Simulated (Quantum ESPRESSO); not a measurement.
## The (110) face of zinc-blende SiC (14-atom slab): surface electronic structure

How far below the vacuum do the levels of the (110) face of zinc-blende SiC (14-atom slab) lie, and where along the normal do they sit?

Method: DFT, PBEsol, plane waves, ultrasoft GBRV pseudopotentials, scalar-relativistic, in Quantum ESPRESSO 7.5.

This is a report of a sequence of runs, with most program output left out.

## (1) The starting structure

The cell holds 14 atoms: 7 C and 7 Si. Cell: a = 3.083 Å, b = 4.360 Å, c = 23.549 Å, α = 90.0°, β = 90.0°, γ = 90.0°. It derives from SiC. How the cell was made: stoichiometric; both faces alike; atomic planes: 7. Regions: L1, 2 atoms (1 Si and 1 C); L2, 2 atoms (1 C and 1 Si); L3, 2 atoms (1 C and 1 Si); mid, 2 atoms (1 Si and 1 C); rest, 6 atoms (3 Si and 3 C). Vacuum lies along c.

## (2) Relaxing the atoms

The cut or typed positions aren't at rest, and spectra shift with geometry, so the relaxation comes first. 6 atoms are held to stand for the bulk.

Contents of relax.in:

```
&control
  calculation = 'relax'
  prefix = 'pes'
  outdir = './tmp'
  pseudo_dir = './pp'
  tprnfor = .true.
  nstep = 45
  forc_conv_thr = 0.00117
/
&system
  ibrav = 0
  nat = 14
  ntyp = 2
  ecutwfc = 40.0
  ecutrho = 200.0
  occupations = 'smearing'
  nbnd = 40
  smearing = 'fd'
  degauss = 0.00147
/
&electrons
  conv_thr = 8.4e-08
  mixing_beta = 0.3
  electron_maxstep = 120
  mixing_mode = 'local-TF'
/
&ions
/
ATOMIC_SPECIES
C 12.0110 c_pbesol_v1.2.uspp.F.UPF
Si 28.0850 si_pbesol_v1.uspp.F.UPF
CELL_PARAMETERS angstrom
 3.082985566 0.000000000 0.000000000
 0.000000000 4.360000000 0.000000000
 0.000000000 0.000000000 23.548956698
ATOMIC_POSITIONS crystal
C 0.500000000 0.250000000 0.702746916
Si 0.000000000 0.000000000 0.685761026
Si 0.500000000 0.500000000 0.630918138
C 0.000000000 0.750000000 0.630918138
Si 0.000000000 0.000000000 0.565459069 0 0 0
C 0.500000000 0.250000000 0.565459069 0 0 0
Si 0.500000000 0.500000000 0.500000000 0 0 0
C 0.000000000 0.750000000 0.500000000 0 0 0
Si 0.000000000 0.000000000 0.434540931 0 0 0
C 0.500000000 0.250000000 0.434540931 0 0 0
Si 0.500000000 0.500000000 0.369081862
C 0.000000000 0.750000000 0.369081862
Si 0.000000000 0.000000000 0.314238974
C 0.500000000 0.250000000 0.297253084
K_POINTS automatic
8 6 1 0 0 0
```

Started as:

```
> OMP_NUM_THREADS=1 mpirun -n 4 pw.x -nk 4 -in relax.in > relax.out
```

Wall time 11 min (4 MPI ranks of Arm Neoverse V1, shared host); 44 min of CPU time.

The steps of the relaxation:

| step | energy less that of the first step (eV) | largest force (eV/Å) |
| --- | --- | --- |
| 1 | 0.0000 | 7.0144 |
| 2 | -1.5506 | 1.4687 |
| 3 | -1.7340 | 1.0937 |
| 4 | -1.8335 | 0.5157 |
| 5 | -1.8675 | 0.2881 |
| 6 | -1.8726 | 0.2791 |
| 7 | -1.8771 | 0.2813 |
| 8 | -1.8821 | 0.2673 |
| 9 | -1.8861 | 0.2247 |
| 10 | -1.8877 | 0.2581 |
| 11 | -1.8883 | 0.2562 |

The atoms that moved most (Å):

| atom | dx | dy | dz | length |
| --- | --- | --- | --- | --- |
| Si2 | 0.000 | 0.194 | -0.002 | 0.194 |
| Si13 | 0.000 | 0.194 | 0.002 | 0.194 |
| C1 | 0.000 | -0.046 | -0.160 | 0.167 |
| C14 | 0.000 | -0.046 | 0.160 | 0.167 |
| Si3 | 0.000 | -0.021 | 0.049 | 0.053 |
| Si11 | 0.000 | -0.021 | -0.049 | 0.053 |
| C4 | 0.000 | -0.045 | 0.011 | 0.046 |
| C12 | 0.000 | -0.045 | -0.011 | 0.046 |

The relaxed structure:

```cif
data_structure
_symmetry_space_group_name_H-M 'P 1'
_symmetry_Int_Tables_number 1
_cell_length_a 3.0830
_cell_length_b 4.3600
_cell_length_c 23.5490
_cell_angle_alpha 90.000
_cell_angle_beta 90.000
_cell_angle_gamma 90.000
_cell_volume 316.54
loop_
_atom_site_label
_atom_site_type_symbol
_atom_site_fract_x
_atom_site_fract_y
_atom_site_fract_z
_atom_site_occupancy
C1 C 0.50000 0.23939 0.69593 1
Si2 Si 0.00000 0.04447 0.68566 1
Si3 Si 0.50000 0.49529 0.63300 1
C4 C 0.00000 0.73979 0.63139 1
Si5 Si 0.00000 0.00000 0.56546 1
C6 C 0.50000 0.25000 0.56546 1
Si7 Si 0.50000 0.50000 0.50000 1
C8 C 0.00000 0.75000 0.50000 1
Si9 Si 0.00000 0.00000 0.43454 1
C10 C 0.50000 0.25000 0.43454 1
Si11 Si 0.50000 0.49529 0.36700 1
C12 C 0.00000 0.73979 0.36861 1
Si13 Si 0.00000 0.04447 0.31434 1
C14 C 0.50000 0.23939 0.30407 1
```

This step gave:

```yaml
free_energy: -2001.7733 eV
fermi_energy: 1.586 eV
```

The relaxation ends 135 meV an atom lower, with a reported largest force of 0.26 eV/Å.

## (3) Self-consistent run

The self-consistent run comes first.

Contents of scf.in:

```
&control
  calculation = 'scf'
  prefix = 'pes'
  outdir = './tmp'
  pseudo_dir = './pp'
  tprnfor = .true.
/
&system
  ibrav = 0
  nat = 14
  ntyp = 2
  ecutwfc = 40.0
  ecutrho = 200.0
  occupations = 'smearing'
  nbnd = 40
  smearing = 'fd'
  degauss = 0.00147
/
&electrons
  conv_thr = 8.4e-08
  mixing_beta = 0.3
  electron_maxstep = 120
  mixing_mode = 'local-TF'
/
ATOMIC_SPECIES
C 12.0110 c_pbesol_v1.2.uspp.F.UPF
Si 28.0850 si_pbesol_v1.uspp.F.UPF
CELL_PARAMETERS angstrom
 3.082985360 0.000000000 0.000000000
 0.000000000 4.360001050 0.000000000
 0.000000000 0.000000000 23.548955120
ATOMIC_POSITIONS crystal
C 0.500000000 0.239390050 0.695933810
Si 0.000000000 0.044467300 0.685657830
Si 0.500000000 0.495288740 0.632995980
C 0.000000000 0.739785430 0.631385850
Si 0.000000000 0.000000000 0.565459070
C 0.500000000 0.250000000 0.565459070
Si 0.500000000 0.500000000 0.500000000
C 0.000000000 0.750000000 0.500000000
Si 0.000000000 0.000000000 0.434540930
C 0.500000000 0.250000000 0.434540930
Si 0.500000000 0.495288740 0.367004020
C 0.000000000 0.739785430 0.368614150
Si 0.000000000 0.044467300 0.314342170
C 0.500000000 0.239390050 0.304066190
K_POINTS automatic
8 6 1 0 0 0
```

Started as:

```
> OMP_NUM_THREADS=1 mpirun -n 4 pw.x -nk 4 -in scf.in > scf.out
```

Run time: 99 s. Hardware: 4 MPI ranks.

## (4) Planar potential and vacuum level

pp.x writes the bare plus Hartree potential and average.x takes its planar mean, whose flat part in the vacuum is the vacuum level.

Contents of pp.in:

```
&inputpp
  prefix = 'pes'
  outdir = './tmp'
  filplot = 'v.dat'
  plot_num = 11
/
```

Contents of average.in:

```
1
v.dat
1.0
400
3
3.779
```

Started as:

```
> OMP_NUM_THREADS=1 pp.x -in pp.in > pp.out
> OMP_NUM_THREADS=1 average.x < average.in > average.out
```

The job ended after 2 s (1 MPI rank).

Numbers from this step:

| Item | Value |
| --- | --- |
| work function, upper face | 5.453 eV |
| work function, lower face | 5.453 eV |

The planar mean, electrostatic potential oscillates, so the rows of the table below give means over windows of 1.53 Å about each position, cut where the curve ends. Its maxima inside the range that stand out by 2 % of the span (Å: eV): 7.9: -6.55, 9.4: -3.13, 11.0: -3.46, 12.5: -3.46, 14.1: -3.13, 15.6: -6.55. Its minima: 7.3: -11.4, 8.7: -13.0, 10.2: -12.5, 11.8: -12.6, 13.3: -12.5, 14.9: -13.0, 16.2: -11.4.

From the Fermi level. Table of planar mean, electrostatic potential by z; means over each step:

z (Å), planar mean, electrostatic potential (eV) and a bar from the least value:
```
     0.77        5.5 ##############################
     2.29        5.5 ##############################
     3.82        5.4 ##############################
     5.35        5.1 #############################
     6.88       -4.7 #########
     8.41       -9.3 
     9.95       -7.8 ###
    11.47       -7.9 ###
    13.00       -7.9 ###
    14.53       -8.1 ###
    16.06       -8.2 ##
    17.59        3.7 ##########################
    19.12        5.4 ##############################
    20.65        5.5 ##############################
    22.18        5.5 ##############################
```

[end of part 1 of 3]

[Logs are printed without paths, hosts, clocks, repeated set-up lines and the standing remarks that a program may print on its own settings, such as how far it seeks lower states.]

[Hosts, paths, dates, database ids (printed as entryN), source tags and the programs' standing remarks are cut or masked in the printed files.]

[Maps of the electrostatic potential energy from the unnamed code leave out the sawtooth potential of an applied field or a dipole correction, so their vacuum need not be flat; work functions include it.]
